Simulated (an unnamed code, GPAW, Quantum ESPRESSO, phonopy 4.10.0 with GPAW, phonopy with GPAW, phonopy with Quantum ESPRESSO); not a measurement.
# BiH3 (Pm-3m): converging finite-displacement phonons, part 2 of 2

Aim: how the phonons of BiH3 (Pm-3m) from displaced cells move with one setting.

Quantum ESPRESSO 7.5; DFT LDA, scalar-relativistic, plane waves, JTH PAW pseudopotentials (first level; the others are named where they enter).

So far, highest optical zone-centre mode (no LO-TO term) (cm⁻¹): step 5 (force constants by phonopy, Quantum ESPRESSO LDA (own cell)) 462; step 7 (force constants by phonopy, grid spacing 0.13 Å, LDA, phonopy 4.10.0 with GPAW) 382; step 16 (from forces to phonons, grid spacing 0.2 Å, LDA, phonopy 4.10.0 with GPAW) 140.

The structure was built from a prototype and need not be the compound's stable phase.

### Step 17. Side by side: Quantum ESPRESSO LDA JTH PAW 40 (own cell) and GPAW LDA szp(dzp), h 0.2 (continued)

Optical modes, paired by symmetry label. Frequencies side by side, by row:

```tsv
q (reciprocal lattice)	mode	Quantum ESPRESSO LDA JTH PAW 40 (own cell) (cm⁻¹)	GPAW LDA szp(dzp), h 0.2 (cm⁻¹)
0 0 0	1	-1243	-1428
0 0 0	2	-1243	-1428
0 0 0	3	-1243	-1428
0 0 0	7	444.9	-355.8
0 0 0	8	444.9	-355.8
0 0 0	9	444.9	-355.8
0 0 0	10	462.2	140.4
0 0 0	11	462.2	140.4
0 0 0	12	462.2	140.4
```

The largest difference on the solved modes is 800.7 cm⁻¹, 64 % of the first level's largest frequency in size, on a mode that goes from 445 to 356i cm⁻¹.

### Step 18. Displaced cells, grid spacing 0.17 Å

Contents of forces.py:

```python
import os
import numpy as np
from ase.io import read, write
from gpaw import GPAW, FermiDirac
from glob import glob
from ase.parallel import parprint, world

def calculator(label):
    return GPAW(mode='lcao', basis='szp(dzp)', h=0.17, xc='LDA', kpts={'size': (10, 10, 10), 'gamma': True},
                occupations=FermiDirac(0.1), convergence={'density': 1e-7}, maxiter=200, txt=label + '.txt')

forces = []
for name in sorted(glob('POSCAR-*')):
    atoms = read(name, format='vasp')
    atoms.calc = calculator(name.replace('POSCAR', 'disp'))
    forces.append(atoms.get_forces())
    parprint(name, 'energy', round(atoms.get_potential_energy(), 6), 'eV  largest force', round(float(abs(forces[-1]).max()), 5), 'eV/A', flush=True)
if world.rank == 0:
    np.save('forces.npy', np.array(forces))
```

Contents of POSCAR:

```
Bi H 
 1.0000000000000000
     4.1224693000000006    0.0000000000000000    0.0000000000000000
     0.0000000000000000    4.1224693000000006    0.0000000000000000
     0.0000000000000000    0.0000000000000000    4.1224693000000006
 Bi  H  
   1   3
Direct
  0.0000000000000000  0.0000000000000000  0.0000000000000000
  0.5000000000000000  0.0000000000000000  0.0000000000000000
  0.0000000000000000  0.5000000000000000  0.0000000000000000
  0.0000000000000000  0.0000000000000000  0.5000000000000000
```

Contents of displace.py:

```python
import phonopy
from phonopy.interface.calculator import read_crystal_structure, write_supercells_with_displacements

cell, info = read_crystal_structure('POSCAR', interface_mode='vasp')
ph = phonopy.Phonopy(cell, supercell_matrix=[1, 1, 1], primitive_matrix='P')
ph.generate_displacements(distance=0.02)
write_supercells_with_displacements('vasp', ph.supercell, ph.supercells_with_displacements)
ph.save('phonopy_disp.yaml')
print(len(ph.supercells_with_displacements), 'displaced supercells of', len(ph.supercell), 'atoms')
```

The run is started by

```sh
python displace.py
mpirun -n 4 gpaw python forces.py
```

The largest force components lie between 0.088 and 0.12 eV/Å. The forces don't sum to zero: up to 0.017 eV/Å is left over, a ripple of the grid that the frequencies inherit.

### Step 19. Force constants by phonopy, grid spacing 0.17 Å

Contents of phonons.py:

```python
import numpy as np
import phonopy

ph = phonopy.load('phonopy_disp.yaml', produce_fc=False, is_nac=False)
f = np.load('forces.npy')
ph.forces = f - f.mean(axis=1, keepdims=True)
ph.produce_force_constants()
ph.symmetrize_force_constants()
ph.run_qpoints([[0, 0, 0]])
print('THz', np.round(ph.qpoints.frequencies[0], 3))
ph.set_irreps([0, 0, 0], degeneracy_tolerance=0.05)
ph.show_irreps()
```

The run is started by

```sh
python phonons.py
```

The highest optical mode goes from 462 cm⁻¹ in the first run to 448 cm⁻¹ in the same cell.

### Step 20. Side by side: Quantum ESPRESSO LDA JTH PAW 40 (own cell) and GPAW LDA szp(dzp), h 0.17

Numbers from this step:

- root-mean-square difference: 32.15 cm⁻¹
- largest difference: 53.33 cm⁻¹

Optical modes, paired by symmetry label. Frequencies side by side, by row:

```tsv
q (reciprocal lattice)	mode	Quantum ESPRESSO LDA JTH PAW 40 (own cell) (cm⁻¹)	GPAW LDA szp(dzp), h 0.17 (cm⁻¹)
0 0 0	1	-1243	-1251
0 0 0	2	-1243	-1251
0 0 0	3	-1243	-1251
0 0 0	7	444.9	391.6
0 0 0	8	444.9	391.6
0 0 0	9	444.9	391.6
0 0 0	10	462.2	448.4
0 0 0	11	462.2	448.4
0 0 0	12	462.2	448.4
```

The largest difference on the solved modes is 53.3 cm⁻¹, 4.3 % of the first level's largest frequency in size, on a mode that goes from 445 to 392 cm⁻¹.

### Step 21. All levels side by side

Results are set side by side.

Optical modes at the zone centre, no LO-TO term. Levels:

```tsv
level	volume (Å³/atom)	highest (cm⁻¹)	median (cm⁻¹)	lowest optical (cm⁻¹)	imaginary modes
Quantum ESPRESSO LDA JTH PAW 40 (own cell)	17.52	462.2	444.9	-1243	3
GPAW LDA szp(dzp), h 0.13	17.52	382.1	315.4	-1284	3
GPAW LDA szp(dzp), h 0.28	17.52	-902.9	-2621	-2860	9
GPAW LDA szp(dzp), h 0.24	17.52	-902.9	-2621	-2860	9
GPAW LDA szp(dzp), h 0.2	17.52	140.4	-355.8	-1428	6
GPAW LDA szp(dzp), h 0.17	17.52	448.4	391.6	-1251	3
```

The highest mode spans -902.9 to 462.2 cm⁻¹ over the rows.

### Step 22. Results

* space group after relaxation: Pm-3m
* highest and lowest optical mode, Quantum ESPRESSO LDA JTH PAW 40 (own cell): 462 and -1243 cm⁻¹
* highest and lowest optical mode, GPAW LDA szp(dzp), h 0.13: 382 and -1284 cm⁻¹
* highest and lowest optical mode, GPAW LDA szp(dzp), h 0.28: -903 and -2860 cm⁻¹
* highest and lowest optical mode, GPAW LDA szp(dzp), h 0.24: -903 and -2860 cm⁻¹
* highest and lowest optical mode, GPAW LDA szp(dzp), h 0.2: 140 and -1428 cm⁻¹
* highest and lowest optical mode, GPAW LDA szp(dzp), h 0.17: 448 and -1251 cm⁻¹
* highest optical zone-centre mode (no LO-TO term) (first level): 462.2 cm⁻¹

**Reading.** No other member holds the modes within 12 cm⁻¹ of h 0.13; the nearest moves one by 76.2 cm⁻¹, so the series doesn't show convergence. Against the plane-wave reference h 0.13 misses by 7.3 % of its largest frequency in size (root mean square), an offset that the series doesn't resolve (program, basis, potentials); h 0.17 comes nearer, at 2.6 %. With Quantum ESPRESSO LDA the optical modes of BiH3 at the zone centre run from 1243i to 462 cm⁻¹, so the structure is a saddle point at this level. Every level has imaginary modes at the zone centre, so this structure is a saddle point. All members share one cell. These are harmonic frequencies at zero temperature: anharmonic shifts and linewidths and thermal expansion are left out. Spin-orbit coupling is left out, which can matter for the heavy elements here. In a metal the frequencies hang on the k mesh and the smearing, most of all near Kohn anomalies. The unnamed code's run uses PAW files made for PBE under another functional. The structure is a hypothetical one, built on a prototype. The electrons are smeared by 0.1 eV in the forces, which acts like an electron temperature; in a metal or semimetal, modes can move by several per cent with it and with the k mesh.

[Host names and launcher messages were left out of these logs when they were recorded.]

[Logs are printed without paths, hosts, clocks, repeated set-up lines and the standing remarks that a program may print on its own settings, such as how far it seeks lower states.]

[Hosts, paths, dates, database ids (printed as entryN), source tags and the programs' standing remarks are cut or masked in the printed files.]
